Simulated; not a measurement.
# Simulated STM of 1 layer of LiF on Au(100)

Wanted: filled- and empty-state images of 1 layer of LiF on Au(100).

Calculated with an electronic-structure code; plane-wave DFT, PBE-D3(BJ), built-in PAW, in the first sound run; inputs show where later runs differ.

## (1) The starting structure

The cell holds 6 atoms: 4 Au, 1 F and 1 Li. Its edges and angles: a = 2.850 Å, b = 2.850 Å, c = 25.720 Å, α = 90.0°, β = 90.0°, γ = 90.0°. Vacuum lies along c.

## (2) Relaxing the slab

The structure is relaxed first, because levels and dipoles at a surface follow the positions of the outer atoms.

Input file input.yaml:

```yaml
crystal:
  lattice:
    - [2.84964033, 0.0, 0.0]
    - [0.0, 2.84964033, 0.0]
    - [0.0, 0.0, 25.72]
  atoms:
    - { symbol: Au, position: [0.5, 0.5, 0.3304821151] }
    - { symbol: Au, position: [0.0, 0.0, 0.4097978227] }
    - { symbol: Au, position: [0.5, 0.5, 0.4891135303] }
    - { symbol: Au, position: [0.0, 0.0, 0.5684292379] }
    - { symbol: F, position: [0.0, 0.0, 0.6695178849] }
    - { symbol: Li, position: [0.5, 0.5, 0.6695178849] }
kpoints:
  mp_grid: { grid: [10, 10, 1] }
hamiltonian:
  xc: pbe
  dispersion: d3bj
scf:
  occupations: { method: fermi_dirac, width: 0.1 }
  convergence: { dr2_threshold: 1.0e-08 }
efield:
  axis: 3
  dipole_correction: true
  ramp_position: 0.97
  ramp_width: 0.06
relax:
  f_tol: 0.015
  max_steps: 90
  constraints: [{ sites: [0, 1] }]
output:
  write_potential: true
  write_density: true
  volumetric_format: npy
```

The run is started by

```bash
> dft run input.yaml --threads 2 --pin off --max-ram 3072MiB --backend cpu --events-out ev --progress --plain --runs-dir out
```

Numbers of over 12 decimals in the logs are rounded to 6 here.

What it wrote:

```text
Engine: dft, x86_64-unknown-linux-gnu
Pseudopotentials: kind: paw
Pseudopotential: Au, paw, valence charge 19, recommended cutoff 420 eV (normal), Au.paw
Pseudopotential: F, paw, valence charge 7, recommended cutoff 420 eV (normal), F.paw
Pseudopotential: Li, paw, valence charge 3, recommended cutoff 420 eV (normal), Li.paw
Functional definition: PBE
  parameter kappa = 0.804
  parameter beta = 0.066725
  exchange = pbe_x(kappa = kappa, mu = beta*pi^2/3)
  correlation = pbe_c(beta = beta)
Crystal: 6 atoms, lattice volume = 208.858 Å³
Basis set: ecut = 420 eV, 4113 PW (Γ), exchange–correlation on 40×40×360 points (8 copies of the dense FFT grid, shifted against one another)
Bands: 52, of which v1, the nominal top of the filled ones, is band 43 counted from 1 (42 counted from 0)
Symmetry: 8 space group operations
Space group: P4mm (ITA 99), of the structure as read, at distance tolerance 5.9e-5 Å
k-points: 21 of 100
Non-local potential: Au, projectors of the file, l = 0: 3, l = 1: 2, l = 2: 2, l = 3: 1
Non-local potential: F, projectors of the file, l = 0: 2, l = 1: 2, l = 2: 1
Non-local potential: Li, projectors of the file, l = 0: 3, l = 1: 2, l = 2: 1
PAW form: soft (Blöchl's): semilocal exchange-correlation on the pseudo side does not see the compensation charge
PAW one-centre angular grid: Au, 590 points (default); XC on 64 Gauss nodes
PAW one-centre angular grid: F, 110 points (default); XC on 64 Gauss nodes
PAW one-centre angular grid: Li, 110 points (default); XC on 64 Gauss nodes
Initial density: superposition of atomic densities (neutral atoms: chi_scale 0, normalization atom), corrected by the library's trained network
Initial wavefunctions: pseudopotential atomic-orbital guess
Functional: x = pbe(κ = 0.804, μ = 0.219515), c = pbe(β = 0.066725)
SCF iter   1: F=—  HF=-53614.500889 eV  |F-HF|=—  |Δ(HF+E_count)|=         —  Δρ=3.24e-3  dr2=3.42e-1  ethr=1.77e-3  p=0.065 e·Å  D=5.61e-2 V/Å  ΔV_dip=-1.44 eV  dr2_dipole=7.80e-2  V_vac-E_F(+/−)=3.14/4.58 eV  ⟨swp⟩=8.5  Hψ=4647  notcnv=0  defer=16
efield: sawtooth ramp at fractional position 0.9700 (set: `efield.ramp_position`, or a place that a band, a saddle search or an elastic batch's reference lends), width 0.0600; the density the first Hamiltonian is built on has a dipole p = 0.065 e·Å; the dipole correction subtracts the counter field D = 5.61e-2 V/Å, which shifts the + side's vacuum level by -1.44 eV against the − side's; the planar-averaged density in the ramp window peaks in size at 9.8e-6 e/Å³
preconditioner: auto → LDOS  [metal: Δε(μ)=0.125 eV  Ē_g=9.714 eV  σ=0.100 eV  W_gap=0.30  n_scr=46 (ndim 8)  ℏωp=18.5 eV  f_vac=0.551  D(μ)=1.30/eV (n_scr^D=8)  β→1.0]
SCF iter   2: F=—  HF=-53614.488819 eV  |F-HF|=—  |Δ(HF+E_count)|=   1.21e-2  Δρ=2.14e-3  dr2=2.76e-2  ethr=3.98e-4  p=0.086 e·Å  D=7.47e-2 V/Å  ΔV_dip=-1.92 eV  dr2_dipole=9.23e-4  V_vac-E_F(+/−)=3.14/5.06 eV  ⟨swp⟩=2.8  Hψ=1544  notcnv=0  defer=36
SCF iter   3: F=—  HF=-53614.486607 eV  |F-HF|=—  |Δ(HF+E_count)|=   2.21e-3  Δρ=9.01e-4  dr2=3.22e-3  ethr=3.21e-5  p=0.084 e·Å  D=7.30e-2 V/Å  ΔV_dip=-1.88 eV  dr2_dipole=7.72e-5  V_vac-E_F(+/−)=3.11/4.98 eV  ⟨swp⟩=2.0  Hψ=1651  notcnv=0  defer=36
SCF iter   4: F=—  HF=-53614.485984 eV  |F-HF|=—  |Δ(HF+E_count)|=   6.23e-4  Δρ=1.97e-4  dr2=1.28e-4  ethr=3.74e-6  p=0.087 e·Å  D=7.50e-2 V/Å  ΔV_dip=-1.93 eV  dr2_dipole=1.76e-5  V_vac-E_F(+/−)=3.09/5.02 eV  ⟨swp⟩=2.0  Hψ=1738  notcnv=0  defer=36
SCF iter   5: F=—  HF=-53614.485973 eV  |F-HF|=—  |Δ(HF+E_count)|=   1.11e-5  Δρ=3.84e-5  dr2=5.82e-6  ethr=1.49e-7  p=0.087 e·Å  D=7.54e-2 V/Å  ΔV_dip=-1.94 eV  dr2_dipole=1.31e-6  V_vac-E_F(+/−)=3.09/5.03 eV  ⟨swp⟩=2.7  Hψ=1786  notcnv=0  defer=35
SCF iter   6: F=—  HF=-53614.485789 eV  |F-HF|=—  |Δ(HF+E_count)|=   1.84e-4  Δρ=2.16e-5  dr2=1.16e-6  ethr=6.77e-9  p=0.087 e·Å  D=7.56e-2 V/Å  ΔV_dip=-1.94 eV  dr2_dipole=1.85e-8  V_vac-E_F(+/−)=3.09/5.03 eV  ⟨swp⟩=2.3  Hψ=1923  notcnv=0  defer=35
SCF iter   7: F=—  HF=-53614.485789 eV  |F-HF|=—  |Δ(HF+E_count)|=   2.73e-8  Δρ=4.85e-6  dr2=5.09e-8  ethr=1.35e-9  p=0.087 e·Å  D=7.57e-2 V/Å  ΔV_dip=-1.95 eV  dr2_dipole=1.03e-9  V_vac-E_F(+/−)=3.09/5.03 eV  ⟨swp⟩=2.1  Hψ=1615  notcnv=0  defer=35
SCF iter   8: F=-53614.485789 eV  HF=-53614.485789 eV  |F-HF|=3.17e-9  |Δ(HF+E_count)|=   1.01e-7  Δρ=1.66e-6  dr2=7.31e-9  ethr=1.16e-11  p=0.087 e·Å  D=7.57e-2 V/Å  ΔV_dip=-1.95 eV  dr2_dipole=3.75e-12  V_vac-E_F(+/−)=3.09/5.03 eV  ⟨swp⟩=10.4  Hψ=7653  notcnv=0
SCF 1 converged in 8 iterations: F = -53614.485789 eV  dr2 = 7.31e-9
  greatest PAW one-centre occupation: 1.000 electrons in one spin orbital (limit 2), on the Au atom at site 2 (counted from 0), in its partial waves of l = 0
relax step   1: F+E_penalty+E_count = -53614.48578917 eV  Δ(F+E_penalty+E_count) = +0.000e0 eV  max|allowed force component| = 7.387e-1 eV/Å  Δτ_max = 0.0000 Å  (8 SCF iters, accepted)
Initial density: handed on by an earlier stage of this run
Initial wavefunctions: those handed on with the density
iter 1 solved again at ethr=2.30e-4 eV; its pass at ethr=3.10e-3 eV (dr2=1.98e-1 eV) is discarded
SCF iter   1: F=—  HF=-53614.631103 eV  |F-HF|=—  |Δ(HF+E_count)|=         —  Δρ=6.10e-3  dr2=1.94e-1  ethr=2.30e-4  p=0.087 e·Å  D=7.57e-2 V/Å  ΔV_dip=-1.95 eV  dr2_dipole=3.50e-2  V_vac-E_F(+/−)=3.12/5.06 eV  ⟨swp⟩=1.1  Hψ=4230  notcnv=0  defer=31
efield: sawtooth ramp at fractional position 0.9700 (set: `efield.ramp_position`, or a place that a band, a saddle search or an elastic batch's reference lends), width 0.0600; the density the first Hamiltonian is built on has a dipole p = 0.087 e·Å; the dipole correction subtracts the counter field D = 7.57e-2 V/Å, which shifts the + side's vacuum level by -1.95 eV against the − side's; the planar-averaged density in the ramp window peaks in size at 5.6e-6 e/Å³
preconditioner: auto → LDOS  [metal: Δε(μ)=0.085 eV  Ē_g=9.793 eV  σ=0.100 eV  W_gap=0.21  n_scr=46 (ndim 8)  ℏωp=18.5 eV  f_vac=0.546  D(μ)=1.37/eV (n_scr^D=8)  β→1.0]
SCF iter   2: F=—  HF=-53614.580384 eV  |F-HF|=—  |Δ(HF+E_count)|=   5.07e-2  Δρ=4.77e-3  dr2=7.89e-2  ethr=2.26e-4  p=-0.005 e·Å  D=-4.67e-3 V/Å  ΔV_dip=0.12 eV  dr2_dipole=3.88e-4  V_vac-E_F(+/−)=5.16/5.04 eV  ⟨swp⟩=3.3  Hψ=2930  notcnv=0  defer=44
SCF iter   3: F=—  HF=-53614.553052 eV  |F-HF|=—  |Δ(HF+E_count)|=   2.73e-2  Δρ=1.36e-3  dr2=3.74e-3  ethr=9.17e-5  p=0.023 e·Å  D=2.03e-2 V/Å  ΔV_dip=-0.52 eV  dr2_dipole=2.92e-4  V_vac-E_F(+/−)=4.52/5.04 eV  ⟨swp⟩=2.3  Hψ=1889  notcnv=0  defer=45
[...]
SCF iter   6: F=—  HF=-53614.569655 eV  |F-HF|=—  |Δ(HF+E_count)|=   5.79e-5  Δρ=3.00e-5  dr2=4.92e-6  ethr=4.06e-8  p=0.027 e·Å  D=2.33e-2 V/Å  ΔV_dip=-0.60 eV  dr2_dipole=1.32e-6  V_vac-E_F(+/−)=4.45/5.05 eV  ⟨swp⟩=2.0  Hψ=1581  notcnv=0  defer=44
SCF iter   7: F=—  HF=-53614.569490 eV  |F-HF|=—  |Δ(HF+E_count)|=   1.65e-4  Δρ=6.67e-6  dr2=3.88e-7  ethr=5.72e-9  p=0.027 e·Å  D=2.33e-2 V/Å  ΔV_dip=-0.60 eV  dr2_dipole=1.23e-7  V_vac-E_F(+/−)=4.45/5.05 eV  ⟨swp⟩=2.0  Hψ=1427  notcnv=0  defer=44
SCF iter   8: F=—  HF=-53614.569490 eV  |F-HF|=—  |Δ(HF+E_count)|=   1.23e-7  Δρ=2.12e-6  dr2=1.57e-8  ethr=4.51e-10  p=0.027 e·Å  D=2.33e-2 V/Å  ΔV_dip=-0.60 eV  dr2_dipole=3.64e-9  V_vac-E_F(+/−)=4.45/5.05 eV  ⟨swp⟩=2.0  Hψ=1502  notcnv=0  defer=44
SCF iter   9: F=-53614.569490 eV  HF=-53614.569490 eV  |F-HF|=2.17e-8  |Δ(HF+E_count)|=   5.76e-8  Δρ=7.98e-7  dr2=1.38e-9  ethr=1.16e-11  p=0.027 e·Å  D=2.33e-2 V/Å  ΔV_dip=-0.60 eV  dr2_dipole=5.39e-11  V_vac-E_F(+/−)=4.45/5.04 eV  ⟨swp⟩=9.5  Hψ=7159  notcnv=0
SCF 3 converged in 9 iterations: F = -53614.569490 eV  dr2 = 1.38e-9
relax step   3: F+E_penalty+E_count = -53614.56949021 eV  Δ(F+E_penalty+E_count) = -1.744e-2 eV  max|allowed force component| = 7.338e-2 eV/Å  Δτ_max = 0.1839 Å  (9 SCF iters, accepted)
SCF iter   1: F=—  HF=-53614.581988 eV  |F-HF|=—  |Δ(HF+E_count)|=         —  Δρ=2.57e-3  dr2=3.15e-2  ethr=4.62e-4  p=0.027 e·Å  D=2.33e-2 V/Å  ΔV_dip=-0.60 eV  dr2_dipole=6.85e-4  V_vac-E_F(+/−)=4.44/5.04 eV  ⟨swp⟩=4.0  Hψ=2414  notcnv=0  defer=40
efield: sawtooth ramp at fractional position 0.9700 (set: `efield.ramp_position`, or a place that a band, a saddle search or an elastic batch's reference lends), width 0.0600; the density the first Hamiltonian is built on has a dipole p = 0.027 e·Å; the dipole correction subtracts the counter field D = 2.33e-2 V/Å, which shifts the + side's vacuum level by -0.60 eV against the − side's; the planar-averaged density in the ramp window peaks in size at 1.1e-5 e/Å³
preconditioner: auto → LDOS  [metal: Δε(μ)=0.166 eV  Ē_g=9.875 eV  σ=0.100 eV  W_gap=0.39  n_scr=46 (ndim 8)  ℏωp=18.5 eV  f_vac=0.536  D(μ)=1.47/eV (n_scr^D=8)  β→1.0]
SCF iter   2: F=—  HF=-53614.577488 eV  |F-HF|=—  |Δ(HF+E_count)|=   4.50e-3  Δρ=2.16e-3  dr2=1.45e-2  ethr=3.66e-5  p=0.017 e·Å  D=1.49e-2 V/Å  ΔV_dip=-0.38 eV  dr2_dipole=2.70e-5  V_vac-E_F(+/−)=4.66/5.05 eV  ⟨swp⟩=2.1  Hψ=1930  notcnv=0  defer=42
SCF iter   3: F=—  HF=-53614.572956 eV  |F-HF|=—  |Δ(HF+E_count)|=   4.53e-3  Δρ=5.80e-4  dr2=9.52e-4  ethr=1.69e-5  p=0.025 e·Å  D=2.17e-2 V/Å  ΔV_dip=-0.56 eV  dr2_dipole=9.37e-6  V_vac-E_F(+/−)=4.49/5.05 eV  ⟨swp⟩=2.0  Hψ=1693  notcnv=0  defer=42
SCF iter   4: F=—  HF=-53614.572713 eV  |F-HF|=—  |Δ(HF+E_count)|=   2.44e-4  Δρ=1.11e-4  dr2=2.25e-5  ethr=1.11e-6  p=0.026 e·Å  D=2.30e-2 V/Å  ΔV_dip=-0.59 eV  dr2_dipole=3.12e-8  V_vac-E_F(+/−)=4.46/5.05 eV  ⟨swp⟩=2.7  Hψ=1687  notcnv=0  defer=42
SCF iter   5: F=—  HF=-53614.572668 eV  |F-HF|=—  |Δ(HF+E_count)|=   4.46e-5  Δρ=2.85e-5  dr2=1.53e-6  ethr=2.62e-8  p=0.027 e·Å  D=2.31e-2 V/Å  ΔV_dip=-0.59 eV  dr2_dipole=6.67e-8  V_vac-E_F(+/−)=4.45/5.05 eV  ⟨swp⟩=3.0  Hψ=1800  notcnv=0  defer=42
SCF iter   6: F=—  HF=-53614.572516 eV  |F-HF|=—  |Δ(HF+E_count)|=   1.52e-4  Δρ=9.06e-6  dr2=2.66e-7  ethr=1.78e-9  p=0.027 e·Å  D=2.32e-2 V/Å  ΔV_dip=-0.60 eV  dr2_dipole=3.90e-8  V_vac-E_F(+/−)=4.45/5.05 eV  ⟨swp⟩=2.0  Hψ=1653  notcnv=0  defer=42
SCF iter   7: F=—  HF=-53614.572516 eV  |F-HF|=—  |Δ(HF+E_count)|=   8.38e-8  Δρ=4.27e-6  dr2=6.38e-8  ethr=3.09e-10  p=0.027 e·Å  D=2.32e-2 V/Å  ΔV_dip=-0.60 eV  dr2_dipole=9.83e-9  V_vac-E_F(+/−)=4.45/5.05 eV  ⟨swp⟩=2.0  Hψ=1540  notcnv=0  defer=42
SCF iter   8: F=—  HF=-53614.572516 eV  |F-HF|=—  |Δ(HF+E_count)|=   3.35e-8  Δρ=1.65e-6  dr2=1.04e-8  ethr=7.42e-11  p=0.027 e·Å  D=2.32e-2 V/Å  ΔV_dip=-0.60 eV  dr2_dipole=2.59e-9  V_vac-E_F(+/−)=4.45/5.05 eV  ⟨swp⟩=2.0  Hψ=1471  notcnv=0  defer=42
SCF iter   9: F=-53614.572516 eV  HF=-53614.572516 eV  |F-HF|=8.21e-9  |Δ(HF+E_count)|=   1.23e-8  Δρ=4.76e-7  dr2=7.37e-10  ethr=1.16e-11  p=0.027 e·Å  D=2.32e-2 V/Å  ΔV_dip=-0.60 eV  dr2_dipole=1.94e-10  V_vac-E_F(+/−)=4.45/5.05 eV  ⟨swp⟩=8.8  Hψ=6586  notcnv=0
SCF 4 converged in 9 iterations: F = -53614.572516 eV  dr2 = 7.37e-10
relax step   4: F+E_penalty+E_count = -53614.57251646 eV  Δ(F+E_penalty+E_count) = -3.026e-3 eV  max|allowed force component| = 6.089e-3 eV/Å  Δτ_max = 0.0963 Å  (9 SCF iters, accepted)
NSCF: frozen V_eff on 21 k-points
the band table was solved once a step of the walk had ended and its energy, with any forces and stress, was formed, with the checks that follow a solve (6202 applications of the Hamiltonian). They found nothing against the state; the energy, forces and stress were not computed again (output.eigenvalues in the input reference)
WARN: The output density's exchange-correlation potential varies sharply where the density is thin. Do not read a vacuum level from v_tot or v_xc, or from such a field of the output density. On a cell that repeats whose density bears no net charge and no dipole along the vacuum's axis use v_es (v_loc + v_h of the components); under efield.dipole_correction with no amplitude use v_es + v_field, which holds any externa [...]
SCF converged after 9 iterations
Free energy (F): -53614.572516 eV
Harris-Foulkes:  -53614.572516 eV  (|F-HF|=8.21e-9)
Internal energy: -53614.525807 eV  (E = F + TS)
E sigma→0 (E₀):  -53614.549162 eV
Entropy (-TS):   -0.046710 eV (-7.785 meV/atom)
Fermi energy:    4.249086 eV
Dipole field:    D = 0.023181 V/Å  (p = 0.026756 e·Å, saw-weighted, corrected)
Work function:   Φ+ = 4.4517 eV   Φ− = 5.0478 eV
Levels:          The Fermi level and band energies are counted from a zero that moves with the ramp; work functions are not
--- Per-component energies (eV) ---
  E_band       = -2172.613474
  E_kinetic    = 2647.490909
  E_local      = -138201.958973  (includes V_loc(G=0)·N_el)
  E_nonlocal   = 337.635475
  E_hartree    = 67892.579134
  E_xc         = -1001.847107
  E_vxc        = -1215.831235  (∫ρ·V_xc dr)
  E_paw        = -39048.996540  (= ΣΔE_a)
  E_vpaw       = -1526.199538  (= ΣTr[D̂ρ^β])
  E_aug_tail   = 0.007997  (compensation charges beyond the density's cutoff)
  E_efield     = 0.000310  (sawtooth field / dipole correction)
  E_vefield    = 1.080879  (∫n·V_field dr)
  E_ewald      = 53762.843376
  E_disp       = -2.280388  (pairwise vdW)
  E_smearing   = -0.046710  (= −TS)
  E_closure    = -0.000000  (closes the sum)
  Σ components = -53614.572516   (vs F -53614.572516, Δ=0.00e0)
--- Forces (eV/Å), atoms counted from 1 ---
  atom   1  Au     0.00000000     0.00000000    -0.38233551
  atom   2  Au    -0.00000000     0.00000000     0.37425364
  atom   3  Au    -0.00000000     0.00000000     0.00608935
  atom   4  Au     0.00000000     0.00000000     0.00003366
  atom   5  F      0.00000000     0.00000000    -0.00115284
  atom   6  Li     0.00000000     0.00000000     0.00310100
  max |Σ_I F_I| component: 1.07e-5 eV/Å
--- Band table (eV; the first three rows and the last of 21) ---
  k-point 0: bands = [... 39 lower, 1.8107, 2.2451, 2.3419, 2.4105, 2.4105, 3.7424, 5.3812, 7.9861, ... 5 higher]
  k-point 1: bands = [... 39 lower, 2.0104, 2.0780, 2.2252, 2.3204, 2.4576, 4.1430, 5.9816, 8.1583, ... 5 higher]
  k-point 2: bands = [... 39 lower, 1.8416, 1.8861, 2.2098, 2.4132, 2.7001, 4.9704, 7.2715, 8.6659, ... 5 higher]
  k-point 20: bands = [... 39 lower, 3.1377, 3.1475, 6.5325, 6.5325, 8.7624, 8.7624, 9.6852, 9.6989, ... 5 higher]
--- Relaxed structure (4 steps of the walk, 4 accepted, 0 SCFs on fresh bases) ---
  F+E_penalty+E_count = -53614.57251646 eV   max|allowed force component| = 6.089e-3 eV/Å
  atoms:
    - { symbol: Au, position: [0.5, 0.5, 0.3304821151] }
    - { symbol: Au, position: [0.0, 0.0, 0.4097978227] }
    - { symbol: Au, position: [0.5, 0.5, 0.492422] }
    - { symbol: Au, position: [0, 0.0, 0.574586] }
    - { symbol: F, position: [0, 0.0, 0.685929] }
    - { symbol: Li, position: [0.5, 0.5, 0.682731] }
```

Wall time 23 s (2 threads of Intel Xeon Platinum 8488C (Sapphire Rapids), shared host); peak memory 0.59 GiB; 46 s of CPU time.

Relaxation path:

```tsv
step	energy less that of the first step (eV)	largest force component (eV/Å)
1	0.0000	0.7387
2	-0.0663	0.1332
3	-0.0837	0.0734
4	-0.0867	0.0061
```

The run keeps the 8 symmetry operations that it works with, so distortions that break them were not tested.

The atoms that moved most (Å):

```tsv
atom	dx	dy	dz	length
F5	0.000	0.000	0.422	0.422
Li6	0.000	0.000	0.340	0.340
Au4	0.000	0.000	0.158	0.158
Au3	0.000	0.000	0.085	0.085
```

The relaxed structure:

```cif
data_structure
_symmetry_space_group_name_H-M 'P 1'
_symmetry_Int_Tables_number 1
_cell_length_a 2.8496
_cell_length_b 2.8496
_cell_length_c 25.7200
_cell_angle_alpha 90.000
_cell_angle_beta 90.000
_cell_angle_gamma 90.000
_cell_volume 208.86
loop_
_atom_site_label
_atom_site_type_symbol
_atom_site_fract_x
_atom_site_fract_y
_atom_site_fract_z
_atom_site_occupancy
Au1 Au 0.50000 0.50000 0.33048 1
Au2 Au 0.00000 0.00000 0.40980 1
Au3 Au 0.50000 0.50000 0.49242 1
Au4 Au 0.00000 0.00000 0.57459 1
F5 F 0.00000 0.00000 0.68593 1
Li6 Li 0.50000 0.50000 0.68273 1
```

This step gave:

- energy at zero smearing: -53614.5492 eV
- work function, upper face: 4.452 eV
- work function, lower face: 5.048 eV
- dipole along the normal: 0.02676 e·Å
- step between the vacuum levels: -0.5961 eV

The relaxation took 4 steps and lowered the energy by 0.087 eV; the largest force on the free atoms ends at 0.0061 eV/Å.

The work function of the upper face is 4.45 eV.

[end of part 1 of 3]

[Logs are printed without paths, hosts, clocks, repeated set-up lines and the standing remarks that a program may print on its own settings, such as how far it seeks lower states.]

[Hosts, paths, dates, database ids (printed as entryN), source tags and the programs' standing remarks are cut or masked in the printed files.]
